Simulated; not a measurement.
# Straining BaTiO3 (Pm-3m): density functionals against G0W0, part 2 of 3

Aim: how the gap of BaTiO3 (Pm-3m) follows strain, by a semilocal functional, a hybrid and G0W0.

A semilocal functional, HSE06 and G0W0, plane waves, PAW. Known limits of the many-body steps: not at the basis limit; no spin-orbit coupling; coarse k mesh.

So far. Step 4 (Unstrained: HSE06): The gap stands +1.38 eV against PBE. Step 5 (Hydrostatic -1.0 %: PBE): The gap is indirect, with the least direct gap 0.07 eV higher.

### 6. Hydrostatic -1.0 %: G0W0

This step: G0W0 on PBE, plane waves, PAW; PAW set soft_1.

The input, input.yaml:

```yaml
crystal:
  lattice:
    - [3.96594, 0.0, 0.0]
    - [0.0, 3.96594, 0.0]
    - [0.0, 0.0, 3.96594]
  atoms:
    - { symbol: Ba, position: [0.5, 0.5, 0.5] }
    - { symbol: Ti, position: [0.0, 0.0, 0.0] }
    - { symbol: O, position: [0.5, 0.0, 0.0] }
    - { symbol: O, position: [0.0, 0.5, 0.0] }
    - { symbol: O, position: [0.0, 0.0, 0.5] }
kpoints:
  mp_grid: { grid: [4, 4, 4] }
hamiltonian:
  xc: pbe
  pseudopotentials: { kind: paw, paw: { folder: soft_1 } }
scf:
  occupations: { method: fixed }
gw:
  n_empty_bands: 241
  ecut_chi: 140
  qp_bands: [v2, c2]
  qp_kpoints: band_edges
  screening: { model: contour_deformation }
```

Command:

```sh
dft run input.yaml --threads 3 --pin off --max-ram 92160MiB --backend cuda --events-out ev --progress --plain --runs-dir out --devices 1 --max-vram 13GiB
```

Numbers of over 12 decimals in the logs are rounded to 6 here.

Output:

```text
GPUs: using 1 of 1 available (devices: 1).
[...]
GPU FFT provider: cuFFT
GPU libraries: cuBLAS 13.8.2, cuFFT 12.4.0, cuSOLVER 12.3.4
Crystal: 5 atoms, lattice volume = 62.379 Å³
Basis set: ecut = 420 eV, 1213 PW (Γ)
Bands: 25, of which v1, the nominal top of the filled ones, is band 20 counted from 1 (19 counted from 0)
Symmetry: 48 space group operations
[...]
k-points: 10 of 64
[...]
1    22     13.5145   -14.1596    -6.5090   -21.7794  0.7091    14.6600    14.6252  root
[...]
9    19     10.6668   -25.9209     4.7869   -20.8346  0.7116    10.3653    10.3674  root
     9    20     10.6668   -25.9209     4.7869   -20.8346  0.7116    10.3653    10.3674  root
     9    21     15.0363   -14.7304    -7.8838   -23.7649  0.6603    16.2466    16.1870  root
     9    22     15.0363   -14.7304    -7.8838   -23.7649  0.6603    16.2466    16.1870  root
[key lines of the parts left out:]
SCF converged after 8 iterations
Free energy (F): -10159.663952 eV
Fermi energy:    10.666837 eV
```

Wall time 11 s (1 × NVIDIA H100 80GB HBM3 (shared by 6 runs) with 3 threads of AMD EPYC 7R13 (Zen 3), shared host); peak memory 1.2 GiB.

This step gave:

* bands summed: 261
* RPA ε∞ on this mesh (eigenvalues): 6.948, 6.948, 6.948
* plane waves in the screening matrix: 251
* G0W0 gap on the mesh: 3.247 eV
* k of the valence top: -0.5, -0.5, -0.5
* k of the conduction bottom: 0, 0, 0
* starting gap on the mesh: 1.856 eV
* least direct G0W0 gap on the computed points: 3.322 eV

The gap on the mesh goes from 1.86 eV to 3.25 eV, a correction of +1.39 eV. Between the two edge states, bare exchange in place of the xc potential would open the gap by 12.71 eV, and correlation takes back 11.31 eV.

### 7. Hydrostatic -1.0 %: HSE06

This step: DFT, HSE06, plane waves, PAW; PAW set soft_1.

input.yaml: that of step 6 with these lines changed.

```diff
@@ -13,4 +13,7 @@
   mp_grid: { grid: [4, 4, 4] }
+  band_path:
+    path: [[0.0, 0.0, 0.0], [0.0, 0.5, 0.0], [0.5, 0.5, 0.0], [0.5, 0.5, 0.5]]
+    npoints: 1
 hamiltonian:
-  xc: pbe
+  xc: hse06
   pseudopotentials: { kind: paw, paw: { folder: soft_1 } }
@@ -18,7 +21,4 @@
   occupations: { method: fixed }
-gw:
-  n_empty_bands: 241
-  ecut_chi: 140
-  qp_bands: [v2, c2]
-  qp_kpoints: band_edges
-  screening: { model: contour_deformation }
+  n_extra_bands: 5
+output:
+  eigenvalues: true
```

Output:

```text
[...]
GPUs: using 1 of 1 available (devices: 1).
[...]
GPU FFT provider: cuFFT
GPU libraries: cuBLAS 13.8.2, cuFFT 12.4.0, cuSOLVER 12.3.4
Crystal: 5 atoms, lattice volume = 62.379 Å³
Basis set: ecut = 420 eV, 1213 PW (Γ)
Bands: 25, of which v1, the nominal top of the filled ones, is band 20 counted from 1 (19 counted from 0)
Symmetry: 48 space group operations
[...]
k-points: 10 of 64
[...]
Fermi energy:    9.635926 eV
[...]
--- Band table (eV; the first three rows and the last of 10) ---
  k-point 0: bands = [... 16 lower, 8.3979, 9.5828, 9.5828, 9.5828, 12.9050, 12.9050, 12.9050, 15.1627, ... 1 higher]
  k-point 1: bands = [... 16 lower, 7.9754, 8.3712, 9.2100, 9.2100, 12.9813, 13.9679, 13.9679, 15.1689, ... 1 higher]
  k-point 2: bands = [... 16 lower, 7.6987, 7.6987, 8.9144, 8.9144, 13.0610, 14.8991, 14.8991, 15.1733, ... 1 higher]
  k-point 9: bands = [... 16 lower, 7.1949, 9.6359, 9.6359, 9.6359, 15.7396, 15.7396, 15.7396, 18.2055, ... 1 higher]
[key lines of the parts left out:]
Free energy (F): -10163.598581 eV
```

Wall time 14 s (1 × NVIDIA H100 80GB HBM3 (shared by 6 runs) with 3 threads); peak memory 1.1 GiB; 15 s of CPU time.

Numbers from this step:

| Item | Value |
| --- | --- |
| gap | 3.269 eV |
| valence top at | R |
| conduction bottom at | Γ |
| least direct gap | 3.322 eV |

The gap stands +1.40 eV against PBE.

### 8. Hydrostatic -0.5 %: PBE

This step: DFT, PBE, plane waves, PAW; PAW set soft_1.

The cell differs from the one that the last finished run ended in (a 3.966 → 3.986 Å, b 3.966 → 3.986 Å, c 3.966 → 3.986 Å).

input.yaml: that of step 7 with these lines changed.

```diff
@@ -2,5 +2,5 @@
   lattice:
-    - [3.96594, 0.0, 0.0]
-    - [0.0, 3.96594, 0.0]
-    - [0.0, 0.0, 3.96594]
+    - [3.98597, 0.0, 0.0]
+    - [0.0, 3.98597, 0.0]
+    - [0.0, 0.0, 3.98597]
   atoms:
@@ -12,3 +12,3 @@
 kpoints:
-  mp_grid: { grid: [4, 4, 4] }
+  mp_grid: { grid: [6, 6, 6] }
   band_path:
@@ -17,6 +17,6 @@
 hamiltonian:
-  xc: hse06
+  xc: pbe
   pseudopotentials: { kind: paw, paw: { folder: soft_1 } }
 scf:
-  occupations: { method: fixed }
+  occupations: { method: fermi_dirac, width: 0.02 }
   n_extra_bands: 5
```

Output:

```text
[...]
GPUs: using 1 of 1 available (devices: 1).
[...]
GPU FFT provider: cuFFT
GPU libraries: cuBLAS 13.8.2, cuFFT 12.4.0, cuSOLVER 12.3.4
Crystal: 5 atoms, lattice volume = 63.329 Å³
Basis set: ecut = 420 eV, 1237 PW (Γ)
Bands: 25, of which v1, the nominal top of the filled ones, is band 20 counted from 1 (19 counted from 0)
Symmetry: 48 space group operations
[...]
k-points: 20 of 216
[...]
--- Band table (eV; the first three rows and the last of 20) ---
  k-point 0: bands = [... 16 lower, 9.3193, 10.3587, 10.3587, 10.3587, 12.2866, 12.2866, 12.2866, 14.5036, ... 1 higher]
  k-point 1: bands = [... 16 lower, 9.1014, 9.7268, 10.1716, 10.1716, 12.3184, 12.8085, 12.8085, 14.5053, ... 1 higher]
  k-point 2: bands = [... 16 lower, 8.7229, 8.8723, 9.8963, 9.8963, 12.3840, 13.6582, 13.6582, 14.5080, ... 1 higher]
  k-point 19: bands = [... 16 lower, 8.1191, 10.4462, 10.4462, 10.4462, 14.7347, 14.7347, 14.7347, 17.3489, ... 1 higher]
[key lines of the parts left out:]
SCF converged after 8 iterations
Free energy (F): -10159.714219 eV
Fermi energy:    11.371902 eV
```

It took 7.5 s on 1 × NVIDIA H100 80GB HBM3 (shared by 6 runs) with 3 threads; peak memory 0.92 GiB.

Numbers from this step:

```
gap                  : 1.840 eV
valence top at       : R
conduction bottom at : Γ
least direct gap     : 1.928 eV
```

The gap is indirect, with the least direct gap 0.09 eV higher.

### 9. Hydrostatic -0.5 %: G0W0

This step: G0W0 on PBE, plane waves, PAW; PAW set soft_1.

input.yaml, the sections that differ from step 8:

```yaml
kpoints:
  mp_grid: { grid: [4, 4, 4] }
scf:
  occupations: { method: fixed }
gw:
  n_empty_bands: 241
  ecut_chi: 140
  qp_bands: [v2, c2]
  qp_kpoints: band_edges
  screening: { model: contour_deformation }
# crystal, hamiltonian: as in step 8
# output: removed
```

Output:

```text
GPUs: using 1 of 1 available (devices: 1).
[...]
GPU FFT provider: cuFFT
GPU libraries: cuBLAS 13.8.2, cuFFT 12.4.0, cuSOLVER 12.3.4
Crystal: 5 atoms, lattice volume = 63.329 Å³
Basis set: ecut = 420 eV, 1237 PW (Γ)
Bands: 25, of which v1, the nominal top of the filled ones, is band 20 counted from 1 (19 counted from 0)
Symmetry: 48 space group operations
[...]
k-points: 10 of 64
[...]
1    22     13.2410   -14.1587    -6.5191   -21.7804  0.7059    14.3787    14.3435  root
[...]
9    19     10.4505   -25.8843     4.7920   -20.8027  0.7088    10.1589    10.1609  root
     9    20     10.4505   -25.8843     4.7920   -20.8027  0.7088    10.1589    10.1609  root
     9    21     14.7218   -14.7163    -7.8780   -23.7325  0.6576    15.9196    15.8600  root
     9    22     14.7218   -14.7163    -7.8780   -23.7325  0.6576    15.9196    15.8600  root
[key lines of the parts left out:]
SCF converged after 8 iterations
Free energy (F): -10159.697671 eV
Fermi energy:    10.450461 eV
```

Elapsed: 15 s, on 1 × NVIDIA H100 80GB HBM3 (shared by 6 runs) with 3 threads; peak memory 1.2 GiB.

This step gave:

```yaml
bands_summed: 261
rpa_eps_infinity_on_this_mesh_eigenvalues: 6.975, 6.975, 6.975
plane_waves_in_the_screening_matrix: 251
g0w0_gap_on_the_mesh: 3.200 eV
k_of_the_valence_top: -0.5, -0.5, -0.5
k_of_the_conduction_bottom: 0, 0, 0
starting_gap_on_the_mesh: 1.823 eV
least_direct_g0w0_gap_on_the_computed_points: 3.293 eV
```

The gap on the mesh goes from 1.82 eV to 3.20 eV, a correction of +1.38 eV. Between the two edge states, bare exchange in place of the xc potential would open the gap by 12.72 eV, and correlation takes back 11.34 eV.

### 10. Hydrostatic -0.5 %: HSE06

This step: DFT, HSE06, plane waves, PAW; PAW set soft_1.

input.yaml: that of step 9 with these lines changed.

```diff
@@ -13,4 +13,7 @@
   mp_grid: { grid: [4, 4, 4] }
+  band_path:
+    path: [[0.0, 0.0, 0.0], [0.0, 0.5, 0.0], [0.5, 0.5, 0.0], [0.5, 0.5, 0.5]]
+    npoints: 1
 hamiltonian:
-  xc: pbe
+  xc: hse06
   pseudopotentials: { kind: paw, paw: { folder: soft_1 } }
@@ -18,7 +21,4 @@
   occupations: { method: fixed }
-gw:
-  n_empty_bands: 241
-  ecut_chi: 140
-  qp_bands: [v2, c2]
-  qp_kpoints: band_edges
-  screening: { model: contour_deformation }
+  n_extra_bands: 5
+output:
+  eigenvalues: true
```

Output:

```text
[...]
GPUs: using 1 of 1 available (devices: 1).
[...]
GPU FFT provider: cuFFT
GPU libraries: cuBLAS 13.8.2, cuFFT 12.4.0, cuSOLVER 12.3.4
Crystal: 5 atoms, lattice volume = 63.329 Å³
Basis set: ecut = 420 eV, 1237 PW (Γ)
Bands: 25, of which v1, the nominal top of the filled ones, is band 20 counted from 1 (19 counted from 0)
Symmetry: 48 space group operations
[...]
k-points: 10 of 64
[...]
Fermi energy:    9.422945 eV
[...]
--- Band table (eV; the first three rows and the last of 10) ---
  k-point 0: bands = [... 16 lower, 8.2117, 9.3522, 9.3522, 9.3522, 12.6496, 12.6496, 12.6496, 14.8256, ... 1 higher]
  k-point 1: bands = [... 16 lower, 7.7998, 8.1583, 8.9886, 8.9886, 12.7230, 13.6860, 13.6860, 14.8306, ... 1 higher]
  k-point 2: bands = [... 16 lower, 7.5014, 7.5014, 8.7012, 8.7012, 12.7997, 14.5923, 14.5923, 14.8344, ... 1 higher]
  k-point 9: bands = [... 16 lower, 6.9640, 9.4229, 9.4229, 9.4229, 15.4120, 15.4120, 15.4120, 17.9143, ... 1 higher]
[key lines of the parts left out:]
Free energy (F): -10163.599321 eV
```

It took 18 s on 1 × NVIDIA H100 80GB HBM3 (shared by 6 runs) with 3 threads; peak memory 1.1 GiB.

This step gave:

```yaml
gap: 3.227 eV
valence_top_at: R
conduction_bottom_at: Γ
least_direct_gap: 3.297 eV
```

The gap stands +1.39 eV against PBE.

### 11. Uniaxial along z -1.5 %: PBE

This step: DFT, PBE, plane waves, PAW; PAW set soft_1.

The cell differs from the one that the last finished run ended in (a 3.986 → 4.006 Å, b 3.986 → 4.006 Å, c 3.986 → 3.946 Å).

input.yaml: that of step 10 with these lines changed.

```diff
@@ -2,5 +2,5 @@
   lattice:
-    - [3.98597, 0.0, 0.0]
-    - [0.0, 3.98597, 0.0]
-    - [0.0, 0.0, 3.98597]
+    - [4.006, 0.0, 0.0]
+    - [0.0, 4.006, 0.0]
+    - [0.0, 0.0, 3.94591]
   atoms:
@@ -12,3 +12,3 @@
 kpoints:
-  mp_grid: { grid: [4, 4, 4] }
+  mp_grid: { grid: [6, 6, 6] }
   band_path:
@@ -17,6 +17,6 @@
 hamiltonian:
-  xc: hse06
+  xc: pbe
   pseudopotentials: { kind: paw, paw: { folder: soft_1 } }
 scf:
-  occupations: { method: fixed }
+  occupations: { method: fermi_dirac, width: 0.02 }
   n_extra_bands: 5
```

Output:

```text
[...]
GPUs: using 1 of 1 available (devices: 1).
[...]
GPU FFT provider: cuFFT
GPU libraries: cuBLAS 13.8.2, cuFFT 12.4.0, cuSOLVER 12.3.4
Crystal: 5 atoms, lattice volume = 63.324 Å³
Basis set: ecut = 420 eV, 1229 PW (Γ)
Bands: 25, of which v1, the nominal top of the filled ones, is band 20 counted from 1 (19 counted from 0)
Symmetry: 16 space group operations
[...]
k-points: 40 of 216
[...]
--- Band table (eV; the first three rows and the last of 40) ---
  k-point 0: bands = [... 16 lower, 9.3556, 10.3542, 10.3542, 10.3724, 12.2701, 12.2975, 12.2975, 14.4501, ... 1 higher]
  k-point 1: bands = [... 16 lower, 9.1259, 9.7440, 10.1636, 10.1636, 12.3047, 12.8448, 12.8448, 14.4516, ... 1 higher]
  k-point 2: bands = [... 16 lower, 8.7283, 8.9023, 9.8859, 9.8859, 12.3761, 13.7317, 13.7317, 14.4544, ... 1 higher]
  k-point 39: bands = [... 16 lower, 8.2179, 10.4225, 10.4613, 10.4613, 14.6899, 14.7633, 14.7633, 17.2963, ... 1 higher]
[key lines of the parts left out:]
SCF converged after 8 iterations
Free energy (F): -10159.707902 eV
Fermi energy:    11.374583 eV
```

It took 6.6 s on 1 × NVIDIA H100 80GB HBM3 (shared by 6 runs) with 3 threads; peak memory 0.91 GiB.

This step gave:

* gap: 1.809 eV
* valence top at: R
* conduction bottom at: Γ
* least direct gap: 1.898 eV

The gap is indirect, with the least direct gap 0.09 eV higher.

### 12. Uniaxial along z -1.5 %: G0W0

This step: G0W0 on PBE, plane waves, PAW; PAW set soft_1.

input.yaml, the sections that differ from step 11:

```yaml
kpoints:
  mp_grid: { grid: [4, 4, 4] }
scf:
  occupations: { method: fixed }
gw:
  n_empty_bands: 241
  ecut_chi: 140
  qp_bands: [v2, c2]
  qp_kpoints: band_edges
  screening: { model: contour_deformation }
# crystal, hamiltonian: as in step 11
# output: removed
```

Output:

```text
GPUs: using 1 of 1 available (devices: 1).
[...]
GPU FFT provider: cuFFT
GPU libraries: cuBLAS 13.8.2, cuFFT 12.4.0, cuSOLVER 12.3.4
Crystal: 5 atoms, lattice volume = 63.324 Å³
Basis set: ecut = 420 eV, 1229 PW (Γ)
Bands: 25, of which v1, the nominal top of the filled ones, is band 20 counted from 1 (19 counted from 0)
Symmetry: 16 space group operations
[...]
k-points: 18 of 64
[...]
1    22     13.2970   -14.1987    -6.5388   -21.8434  0.7052    14.4388    14.4030  root
[...]
17    19     10.4657   -25.9113     4.7942   -20.8272  0.7092    10.1738    10.1757  root
    17    20     10.4657   -25.9113     4.7942   -20.8272  0.7092    10.1738    10.1757  root
    17    21     14.6770   -14.7108    -7.8597   -23.7062  0.6577    15.8722    15.8126  root
    17    22     14.7504   -14.7199    -7.8888   -23.7479  0.6572    15.9491    15.8897  root
[key lines of the parts left out:]
SCF converged after 9 iterations
Free energy (F): -10159.691624 eV
Fermi energy:    10.465666 eV
```

Run time: 16 s. Hardware: 1 × NVIDIA H100 80GB HBM3 (shared by 6 runs) with 3 threads; peak memory 1.3 GiB; 21 s of CPU time.

Numbers from this step:

| Item | Value |
| --- | --- |
| bands summed | 261 |
| RPA ε∞ on this mesh (eigenvalues) | 6.941, 6.941, 7.042 |
| plane waves in the screening matrix | 251 |
| G0W0 gap on the mesh | 3.163 eV |
| k of the valence top | -0.5, -0.5, -0.5 |
| k of the conduction bottom | 0, 0, 0 |
| starting gap on the mesh | 1.791 eV |
| least direct G0W0 gap on the computed points | 3.260 eV |

The gap on the mesh goes from 1.79 eV to 3.16 eV, a correction of +1.37 eV. Between the two edge states, bare exchange in place of the xc potential would open the gap by 12.71 eV, and correlation takes back 11.34 eV.

### 13. Uniaxial along z -1.5 %: HSE06

This step: DFT, HSE06, plane waves, PAW; PAW set soft_1.

input.yaml: that of step 12 with these lines changed.

```diff
@@ -13,4 +13,7 @@
   mp_grid: { grid: [4, 4, 4] }
+  band_path:
+    path: [[0.0, 0.0, 0.0], [0.0, 0.5, 0.0], [0.5, 0.5, 0.0], [0.5, 0.5, 0.5]]
+    npoints: 1
 hamiltonian:
-  xc: pbe
+  xc: hse06
   pseudopotentials: { kind: paw, paw: { folder: soft_1 } }
@@ -18,7 +21,8 @@
   occupations: { method: fixed }
-gw:
-  n_empty_bands: 241
-  ecut_chi: 140
-  qp_bands: [v2, c2]
-  qp_kpoints: band_edges
-  screening: { model: contour_deformation }
+  n_extra_bands: 5
+output:
+  eigenvalues: true
+  write_density: true
+  write_potential: true
+  elf: true
+  volumetric_format: npy
```

Output:

```text
[...]
GPUs: using 1 of 1 available (devices: 1).
[...]
GPU FFT provider: cuFFT
GPU libraries: cuBLAS 13.8.2, cuFFT 12.4.0, cuSOLVER 12.3.4
Crystal: 5 atoms, lattice volume = 63.324 Å³
Basis set: ecut = 420 eV, 1229 PW (Γ)
Bands: 25, of which v1, the nominal top of the filled ones, is band 20 counted from 1 (19 counted from 0)
Symmetry: 16 space group operations
[...]
k-points: 18 of 64
[...]
Fermi energy:    9.436241 eV
[...]
--- Band table (eV; the first three rows and the last of 18) ---
  k-point 0: bands = [... 16 lower, 8.2443, 9.3526, 9.3526, 9.3558, 12.6364, 12.6594, 12.6594, 14.7745, ... 1 higher]
  k-point 1: bands = [... 16 lower, 7.8089, 8.1763, 8.9832, 8.9832, 12.7160, 13.7469, 13.7469, 14.7792, ... 1 higher]
  k-point 2: bands = [... 16 lower, 7.3915, 7.4317, 8.6967, 8.6967, 12.7996, 14.6939, 14.6939, 14.7833, ... 1 higher]
  k-point 17: bands = [... 16 lower, 7.0764, 9.4027, 9.4362, 9.4362, 15.3662, 15.4421, 15.4421, 17.8584, ... 1 higher]
[key lines of the parts left out:]
Free energy (F): -10163.593551 eV
```

Elapsed: 20 s, on 1 × NVIDIA H100 80GB HBM3 (shared by 6 runs) with 3 threads; peak memory 1.2 GiB.

This step gave:

* gap: 3.200 eV
* valence top at: R
* conduction bottom at: Γ
* least direct gap: 3.281 eV

The gap stands +1.39 eV against PBE.

### 14. Biaxial in xy -1.5 %: PBE

This step: DFT, PBE, plane waves, PAW; PAW set soft_1.

The cell differs from the one that the last finished run ended in (a 4.006 → 3.946 Å, b 4.006 → 3.946 Å, c 3.946 → 4.006 Å).

The input, input.yaml:

```yaml
crystal:
  lattice:
    - [3.94591, 0.0, 0.0]
    - [0.0, 3.94591, 0.0]
    - [0.0, 0.0, 4.006]
  atoms:
    - { symbol: Ba, position: [0.5, 0.5, 0.5] }
    - { symbol: Ti, position: [0.0, 0.0, 0.0] }
    - { symbol: O, position: [0.5, 0.0, 0.0] }
    - { symbol: O, position: [0.0, 0.5, 0.0] }
    - { symbol: O, position: [0.0, 0.0, 0.5] }
kpoints:
  mp_grid: { grid: [6, 6, 6] }
  band_path:
    path: [[0.0, 0.0, 0.0], [0.0, 0.5, 0.0], [0.5, 0.5, 0.0], [0.5, 0.5, 0.5]]
    npoints: 1
hamiltonian:
  xc: pbe
  pseudopotentials: { kind: paw, paw: { folder: soft_1 } }
scf:
  occupations: { method: fermi_dirac, width: 0.02 }
  n_extra_bands: 5
output:
  eigenvalues: true
```

Output:

```text
[...]
GPUs: using 1 of 1 available (devices: 1).
[...]
GPU FFT provider: cuFFT
GPU libraries: cuBLAS 13.8.2, cuFFT 12.4.0, cuSOLVER 12.3.4
Crystal: 5 atoms, lattice volume = 62.374 Å³
Basis set: ecut = 420 eV, 1221 PW (Γ)
Bands: 25, of which v1, the nominal top of the filled ones, is band 20 counted from 1 (19 counted from 0)
Symmetry: 16 space group operations
[...]
k-points: 40 of 216
[...]
--- Band table (eV; the first three rows and the last of 40) ---
  k-point 0: bands = [... 16 lower, 9.5312, 10.5806, 10.6009, 10.6009, 12.5283, 12.5283, 12.5558, 14.7710, ... 1 higher]
  k-point 1: bands = [... 16 lower, 9.2884, 9.9357, 10.4133, 10.4133, 12.5861, 13.0379, 13.0379, 14.8913, ... 1 higher]
  k-point 2: bands = [... 16 lower, 9.0121, 9.0520, 10.1332, 10.1332, 12.6485, 13.8735, 13.8735, 14.8947, ... 1 higher]
  k-point 39: bands = [... 16 lower, 8.3937, 10.6530, 10.6530, 10.6894, 15.0301, 15.0301, 15.1001, 17.6084, ... 1 higher]
[key lines of the parts left out:]
SCF converged after 8 iterations
Free energy (F): -10159.673722 eV
Fermi energy:    11.609774 eV
```

Run time: 7.9 s. Hardware: 1 × NVIDIA H100 80GB HBM3 (shared by 6 runs) with 3 threads; peak memory 0.92 GiB.

This step gave:

```yaml
gap: 1.839 eV
valence_top_at: R
conduction_bottom_at: Γ
least_direct_gap: 1.927 eV
```

The gap is indirect, with the least direct gap 0.09 eV higher.

(Part 2 of 3 ends here.)

[Paths, hosts, dates, memory and timing lines, banners, echoed tables and standing remarks are left out of the program output.]

[Logs are printed without paths, hosts, clocks, repeated set-up lines and the standing remarks that a program may print on its own settings, such as how far it seeks lower states.]

[Runs of the session that timed out or met a known fault of the program may be left out.]

[Cells called generated may have been cut or substituted from an entry of the Crystallography Open Database or the Materials Project.]

[Hosts, paths, dates, database ids (printed as entryN), source tags and the programs' standing remarks are cut or masked in the printed files.]
